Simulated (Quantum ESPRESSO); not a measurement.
**Magnetic state of two Co on Sn sites of SnO2, 3.19 Å apart from several starts**

A self-consistent run ends on one state, which hangs on the start. Several orders of two Co on Sn sites of SnO2, 3.19 Å apart are started in Quantum ESPRESSO and their energies compared.

Method: PBE with U = 3.5 eV on Co d (ortho-atomic projectors); plane waves with GBRV 1.5 PBE potentials, no spin-orbit coupling, in Quantum ESPRESSO 7.5.

### Step 1. The starting structure

The cell holds 18 atoms: 2 Co, 4 Sn and 12 O. Cell: a = 4.737 Å, b = 4.737 Å, c = 9.558 Å, α = 90.0°, β = 90.0°, γ = 90.0°. It derives from SnO2.

The lattice constants of the host were typed from memory of published values.

### Step 2. Start 1: ferro ++

The signs are those of the starting moments on the seeded atoms, the atoms that are given a moment.

pw.in

```
&CONTROL
  calculation = 'scf'
  prefix = 'pwscf'
  outdir = './tmp'
  pseudo_dir = './pseudo'
  disk_io = 'nowf'
/
&SYSTEM
  ibrav = 0
  celldm(1) = 8
  nat = 18
  ntyp = 3
  ecutwfc = 40
  ecutrho = 280
  nbnd = 105
  occupations = 'smearing'
  smearing = 'fd'
  degauss = 0.00367493
  nspin = 2
  starting_magnetization(1) = 0.1588
  starting_magnetization(2) = 0
  starting_magnetization(3) = 0
/
&ELECTRONS
  conv_thr = 3.6d-08
  electron_maxstep = 150
  mixing_beta = 0.3
/
ATOMIC_SPECIES
Co     58.9332 co_pbe_v1.2.uspp.F.UPF
Sn    118.7100 sn_pbe_v1.4.uspp.F.UPF
O      15.9990 o_pbe_v1.2.uspp.F.UPF
CELL_PARAMETERS alat
   1.1189540815440    0.0000000000000    0.0000000000000
   0.0000000000000    1.1189540815440    0.0000000000000
   0.0000000000000    0.0000000000000    2.2577502873966
ATOMIC_POSITIONS crystal
Co      0.0000000000    0.0000000000    0.0000000000
Sn      0.5000000000    0.5000000000    0.1666666700
O       0.3070000000    0.3070000000    0.0000000000
O       0.6930000000    0.6930000000    0.0000000000
O       0.8070000000    0.1930000000    0.1666666700
O       0.1930000000    0.8070000000    0.1666666700
Co      0.0000000000    0.0000000000    0.3333333300
Sn      0.5000000000    0.5000000000    0.5000000000
O       0.3070000000    0.3070000000    0.3333333300
O       0.6930000000    0.6930000000    0.3333333300
O       0.8070000000    0.1930000000    0.5000000000
O       0.1930000000    0.8070000000    0.5000000000
Sn      0.0000000000    0.0000000000    0.6666666700
Sn      0.5000000000    0.5000000000    0.8333333300
O       0.3070000000    0.3070000000    0.6666666700
O       0.6930000000    0.6930000000    0.6666666700
O       0.8070000000    0.1930000000    0.8333333300
O       0.1930000000    0.8070000000    0.8333333300
K_POINTS automatic
5 5 3 0 0 0
HUBBARD {ortho-atomic}
U Co-3d 3.5000
```

The run is started by

```
OMP_NUM_THREADS=1 mpirun -n 4 pw.x -nk 4 -in pw.in > pw.out
```

The program printed:

```text
Program PWSCF v.7.5 starts

     Message from routine setup:
     using ibrav=0 with symmetry is DISCOURAGED, use correct ibrav instead

     K-points division:     npool     =       4
     Subspace diagonalization in iterative solution of the eigenvalue problem:

     G-vector sticks info
     --------------------
     sticks:   dense  smooth     PW     G-vecs:    dense   smooth      PW
     Sum        1781    1009    293               114485    49409    7507

     Using Slab Decomposition

     bravais-lattice index     =            0
     lattice parameter (alat)  =       8.0000  a.u.
     unit-cell volume          =    1447.3394 (a.u.)^3
     number of atoms/cell      =           18
     number of atomic types    =            3
     number of electrons       =       162.00
     number of Kohn-Sham states=          105
     kinetic-energy cutoff     =      40.0000  Ry
     charge density cutoff     =     280.0000  Ry
     scf convergence threshold =      3.6E-08
     mixing beta               =       0.3000
     number of iterations used =            8  plain     mixing
     Exchange-correlation= SLA  PW   PBE  PBE
                           (   1   4   3   4   0   0   0)
     Hubbard projectors: ortho-atomic
     Hubbard parameters of DFT+U (Dudarev formulation) in eV:
     U(Co-3d) =  3.5000

     Internal variables: lda_plus_u =T, lda_plus_u_kind = 0

     Internal variables: orbital_resolved =F, hub_pot_fix =F, apply_U = F

     celldm(1)=   8.000000  celldm(2)=   0.000000  celldm(3)=   0.000000
     celldm(4)=   0.000000  celldm(5)=   0.000000  celldm(6)=   0.000000

     crystal axes: (cart. coord. in units of alat)
               a(1) = (   1.118954   0.000000   0.000000 )
               a(2) = (   0.000000   1.118954   0.000000 )
               a(3) = (   0.000000   0.000000   2.257750 )

     reciprocal axes: (cart. coord. in units 2 pi/alat)
               b(1) = (  0.893692  0.000000  0.000000 )
               b(2) = (  0.000000  0.893692  0.000000 )
               b(3) = (  0.000000  0.000000  0.442919 )

     PseudoPot. # 1 for Co read from file:
     co_pbe_v1.2.uspp.F.UPF
     Pseudo is Ultrasoft + core correction, Zval = 17.0
     Generated by new atomic code, or converted to UPF format
     Using radial grid of  863 points,  6 beta functions with:
                l(1) =   0
                l(2) =   0
                l(3) =   1
                l(4) =   1
                l(5) =   2
                l(6) =   2
     Q(r) pseudized with  8 coefficients,  rinner =    1.200   1.200   1.200
                                                       1.200   1.200

     PseudoPot. # 2 for Sn read from file:
     sn_pbe_v1.4.uspp.F.UPF
     Pseudo is Ultrasoft + core correction, Zval = 14.0
     Generated by new atomic code, or converted to UPF format
     Using radial grid of  891 points,  6 beta functions with:
                l(1) =   0
                l(2) =   0
                l(3) =   1
                l(4) =   1
                l(5) =   2
                l(6) =   2
     Q(r) pseudized with  8 coefficients,  rinner =    1.350   1.350   1.350
                                                       1.350   1.350

     PseudoPot. # 3 for O  read from file:
     o_pbe_v1.2.uspp.F.UPF
     Pseudo is Ultrasoft + core correction, Zval =  6.0
     Generated by new atomic code, or converted to UPF format
     Using radial grid of  737 points,  5 beta functions with:
                l(1) =   0
                l(2) =   0
                l(3) =   1
                l(4) =   1
                l(5) =   2
     Q(r) pseudized with  8 coefficients,  rinner =    0.900   0.900   0.900
                                                       0.900   0.900

     atomic species   valence    mass     pseudopotential
     Co               17.00    58.93320     Co( 1.00)
     Sn               14.00   118.71000     Sn( 1.00)
     O                 6.00    15.99900     O ( 1.00)

     Starting magnetic structure
     atomic species   magnetization
     Co              0.159
     Sn              0.000
     O               0.000

      8 Sym. Ops., with inversion, found ( 4 have fractional translation)

   Cartesian axes

     site n.     atom                  positions (alat units)
         1        Co     tau(   1) = (   0.0000000   0.0000000   0.0000000  )
         2        Sn     tau(   2) = (   0.5594770   0.5594770   0.3762917  )
         3        O      tau(   3) = (   0.3435189   0.3435189   0.0000000  )
         4        O      tau(   4) = (   0.7754352   0.7754352   0.0000000  )
         5        O      tau(   5) = (   0.9029959   0.2159581   0.3762917  )
         6        O      tau(   6) = (   0.2159581   0.9029959   0.3762917  )
         7        Co     tau(   7) = (   0.0000000   0.0000000   0.7525834  )
         8        Sn     tau(   8) = (   0.5594770   0.5594770   1.1288751  )
         9        O      tau(   9) = (   0.3435189   0.3435189   0.7525834  )
        10        O      tau(  10) = (   0.7754352   0.7754352   0.7525834  )
        11        O      tau(  11) = (   0.9029959   0.2159581   1.1288751  )
        12        O      tau(  12) = (   0.2159581   0.9029959   1.1288751  )
        13        Sn     tau(  13) = (   0.0000000   0.0000000   1.5051669  )
        14        Sn     tau(  14) = (   0.5594770   0.5594770   1.8814586  )
        15        O      tau(  15) = (   0.3435189   0.3435189   1.5051669  )
        16        O      tau(  16) = (   0.7754352   0.7754352   1.5051669  )
        17        O      tau(  17) = (   0.9029959   0.2159581   1.8814586  )
        18        O      tau(  18) = (   0.2159581   0.9029959   1.8814586  )

     number of k points=    18  Fermi-Dirac smearing, width (Ry)=  0.0037
                       cart. coord. in units 2pi/alat
        k(    1) = (   0.0000000   0.0000000   0.0000000), wk =   0.0133333
        k(    2) = (   0.0000000   0.0000000   0.1476396), wk =   0.0266667
        k(    3) = (   0.0000000   0.1787383   0.0000000), wk =   0.0533333
        k(    4) = (   0.0000000   0.1787383   0.1476396), wk =   0.1066667
        k(    5) = (   0.0000000   0.3574767   0.0000000), wk =   0.0533333
        [... 13 further k-points ...]

     Dense  grid:   114485 G-vectors     FFT dimensions: (  48,  48, 108)

     Smooth grid:    49409 G-vectors     FFT dimensions: (  40,  40,  75)

     Check: negative core charge=   -0.000011
     Generating pointlists ...
     new r_m :   0.1999 (alat units)  1.5993 (a.u.) for type    1
     new r_m :   0.1999 (alat units)  1.5993 (a.u.) for type    2
     new r_m :   0.1999 (alat units)  1.5993 (a.u.) for type    3

     Initial potential from superposition of free atoms

     starting charge     155.9998, renormalised to     162.0000

     STARTING HUBBARD OCCUPATIONS:

     =================== HUBBARD OCCUPATIONS ===================
     ------------------------ ATOM    1 ------------------------
     Tr[ns(  1)] (up, down, total) =   5.00000  2.00000  7.00000
     Atomic magnetic moment for atom   1 =   3.00000
     [... lines left out ...]
     ------------------------ ATOM    7 ------------------------
     Tr[ns(  7)] (up, down, total) =   5.00000  2.00000  7.00000
     Atomic magnetic moment for atom   7 =   3.00000
     [... lines left out ...]
     Number of occupied Hubbard levels =   14.0000

     Atomic wfc used for Hubbard projectors are orthogonalized

     Starting wfcs are  110 randomized atomic wfcs

     Self-consistent Calculation

     iteration #  1     ecut=    40.00 Ry     beta= 0.30
     Davidson diagonalization with overlap
     ethr =  1.00E-02,  avg # of iterations =  3.3

     =================== HUBBARD OCCUPATIONS ===================
     ------------------------ ATOM    1 ------------------------
     Tr[ns(  1)] (up, down, total) =   3.38521  0.18176  3.56697
     Atomic magnetic moment for atom   1 =   3.20345
     [... lines left out ...]
     ------------------------ ATOM    7 ------------------------
     Tr[ns(  7)] (up, down, total) =   3.38521  0.18176  3.56697
     Atomic magnetic moment for atom   7 =   3.20345
     [... lines left out ...]
     Number of occupied Hubbard levels =    7.1339

     total energy              =   -1610.67161575 Ry
     estimated scf accuracy    <      32.46289043 Ry

     total magnetization       =     6.63 Bohr mag/cell
     absolute magnetization    =     6.93 Bohr mag/cell

     iteration #  2     ecut=    40.00 Ry     beta= 0.30
     Davidson diagonalization with overlap
     ethr =  1.00E-02,  avg # of iterations =  3.0

     total energy              =   -1614.59630241 Ry
     estimated scf accuracy    <      78.02427496 Ry

     total magnetization       =     0.13 Bohr mag/cell
     absolute magnetization    =     0.56 Bohr mag/cell

     iteration #  3     ecut=    40.00 Ry     beta= 0.30
     Davidson diagonalization with overlap
     ethr =  1.00E-02,  avg # of iterations =  3.0

     total energy              =   -1618.90581796 Ry
     estimated scf accuracy    <      25.83820626 Ry

     total magnetization       =     1.10 Bohr mag/cell
     absolute magnetization    =     1.36 Bohr mag/cell

     [... further iterations left out ...]

     iteration # 18     ecut=    40.00 Ry     beta= 0.30
     Davidson diagonalization with overlap
     ethr =  1.11E-09,  avg # of iterations =  1.9

     total energy              =   -1621.06496739 Ry
     estimated scf accuracy    <       0.00000041 Ry

     total magnetization       =     6.87 Bohr mag/cell
     absolute magnetization    =     7.23 Bohr mag/cell

     iteration # 19     ecut=    40.00 Ry     beta= 0.30
     Davidson diagonalization with overlap
     ethr =  2.56E-10,  avg # of iterations =  2.1

     total energy              =   -1621.06496758 Ry
     estimated scf accuracy    <       0.00000028 Ry

     total magnetization       =     6.87 Bohr mag/cell
     absolute magnetization    =     7.23 Bohr mag/cell

     iteration # 20     ecut=    40.00 Ry     beta= 0.30
     Davidson diagonalization with overlap
     ethr =  1.70E-10,  avg # of iterations =  2.0

     total energy              =   -1621.06496773 Ry
     estimated scf accuracy    <       0.00000005 Ry

     total magnetization       =     6.87 Bohr mag/cell
     absolute magnetization    =     7.23 Bohr mag/cell

     iteration # 21     ecut=    40.00 Ry     beta= 0.30
     Davidson diagonalization with overlap
     ethr =  2.80E-11,  avg # of iterations =  1.9

     Magnetic moment per site  (integrated on atomic sphere of radius R)
     atom   1 (R=0.200)  charge= 14.2145  magn=  2.7725
     atom   2 (R=0.200)  charge=  9.6800  magn=  0.0062
     atom   3 (R=0.200)  charge=  5.5948  magn=  0.1274
     atom   4 (R=0.200)  charge=  5.5948  magn=  0.1274
     atom   5 (R=0.200)  charge=  5.5008  magn=  0.1136
     atom   6 (R=0.200)  charge=  5.5008  magn=  0.1136
     atom   7 (R=0.200)  charge= 14.2145  magn=  2.7725
     atom   8 (R=0.200)  charge=  9.6781  magn=  0.0025
     atom   9 (R=0.200)  charge=  5.5948  magn=  0.1274
     atom  10 (R=0.200)  charge=  5.5948  magn=  0.1274
     atom  11 (R=0.200)  charge=  5.6010  magn=  0.0553
     atom  12 (R=0.200)  charge=  5.6010  magn=  0.0553
     atom  13 (R=0.200)  charge=  9.6775  magn= -0.0000
     atom  14 (R=0.200)  charge=  9.6781  magn=  0.0025
     atom  15 (R=0.200)  charge=  5.6781  magn= -0.0020
     atom  16 (R=0.200)  charge=  5.6781  magn= -0.0020
     atom  17 (R=0.200)  charge=  5.6010  magn=  0.0553
     atom  18 (R=0.200)  charge=  5.6010  magn=  0.0553

     End of self-consistent calculation

     =================== HUBBARD OCCUPATIONS ===================
     ------------------------ ATOM    1 ------------------------
     Tr[ns(  1)] (up, down, total) =   4.87458  2.04475  6.91933
     Atomic magnetic moment for atom   1 =   2.82983
     [... lines left out ...]
     ------------------------ ATOM    7 ------------------------
     Tr[ns(  7)] (up, down, total) =   4.87458  2.04475  6.91933
     Atomic magnetic moment for atom   7 =   2.82983
     [... lines left out ...]
     Number of occupied Hubbard levels =   13.8387

     [... lines left out ...]
     the Fermi energy is     8.1465 ev

!    total energy              =   -1621.06496776 Ry
     estimated scf accuracy    <       0.00000002 Ry
     smearing contrib. (-TS)   =      -0.00396426 Ry
     internal energy E=F+TS    =   -1621.06100349 Ry

     The total energy is F=E-TS. E is the sum of the following terms:
     one-electron contribution =    -773.28026757 Ry
     hartree contribution      =     491.21218580 Ry
     xc contribution           =    -325.35721157 Ry
     ewald contribution        =   -1013.86039511 Ry
     Hubbard energy            =       0.22468496 Ry

     total magnetization       =     6.87 Bohr mag/cell
     absolute magnetization    =     7.23 Bohr mag/cell

     convergence has been achieved in  21 iterations

=------------------------------------------------------------------------------=
   JOB DONE.
=------------------------------------------------------------------------------=
```

It took 8.8 min on 4 MPI ranks of Arm Neoverse N1, shared host; peak memory 1.3 GiB.

Spin moment in the atom's sphere by atom:

| atom | spin moment in the atom's sphere (μB) |
| --- | --- |
| Co1 | 2.77 |
| Sn2 | 0.01 |
| O3 | 0.13 |
| O4 | 0.13 |
| O5 | 0.11 |
| O6 | 0.11 |
| Co7 | 2.77 |
| Sn8 | 0.00 |
| O9 | 0.13 |
| O10 | 0.13 |
| O11 | 0.06 |
| O12 | 0.06 |
| Sn13 | 0.00 |
| Sn14 | 0.00 |
| O15 | 0.00 |
| O16 | 0.00 |
| O17 | 0.06 |
| O18 | 0.06 |

Read from the output:

* smearing term TS: 0.05394 eV
* magnetization: 6.872 μB
* absolute magnetization: 7.235 μB
* final state: ferromagnetic

Spin density in the ac plane at fractional y = 0.000, with atoms of Co and Sn within 0.2 Å of it.

Ten even steps from '_' (0.00 × 1e0 e/Å³) to '@' (7.69 × 1e0 e/Å³), each cell a mean:
```
++::______________________--
____________________________
____________________________
____________________________
____________________________
____________________________
____________________________
____________________________
____________________________
____________________________
____________________________
____________________________
____________________________
____________________________
..________________________..
@@--____________________..**
++::______________________--
____________________________
____________________________
____________________________
____________________________
____________________________
..________________________..
@@--____________________..**
```
Columns run along a (4.7 Å), rows up along c (9.6 Å). Atoms in or near the plane, at fractional coordinates: Co at (0.00, 0.00), Co at (0.00, 0.33), Sn at (0.00, 0.67).

Valence density in the ac plane at fractional y = 0.000, with atoms of Co and Sn within 0.2 Å of it. It is the smooth field of the valence electrons, not physical close to the nuclei.

Ten steps, logarithmic in the rise over the least value, from '_' (0 e/Å³) to '@' (38 e/Å³), each cell a mean:
```
@@**::________________..==##
==--..__________________..--
........______________......
__......____________......__
........____________........
::....________________....::
++==::________________..--++
****--..______________::++**
**++--..______________..==**
==--..________________..::--
........______________......
__......____________........
__......____________........
::....__________________....
**==..________________..--++
@@##--________________..++%%
@@**::________________..==##
==--..__________________..--
........______________......
__......____________......__
__......____________......__
::....__________________....
**==..________________..--++
@@##--________________..++%%
```
Columns run along a (4.7 Å), rows up along c (9.6 Å). Atoms in or near the plane, at fractional coordinates: Co at (0.00, 0.00), Co at (0.00, 0.33), Sn at (0.00, 0.67).

[end of part 1 of 2]

[Logs and program files are shortened in this print: banners, set-up blocks, solver, clock and traceback lines can be left out without a mark of their own.]

[Logs are printed without paths, hosts, clocks, repeated set-up lines and the standing remarks that a program may print on its own settings, such as how far it seeks lower states.]

[Hosts, paths, dates, database ids (printed as entryN), source tags and the programs' standing remarks are cut or masked in the printed files.]

[Where a cell is said to come from a database of computed structures, the database is the Materials Project.]
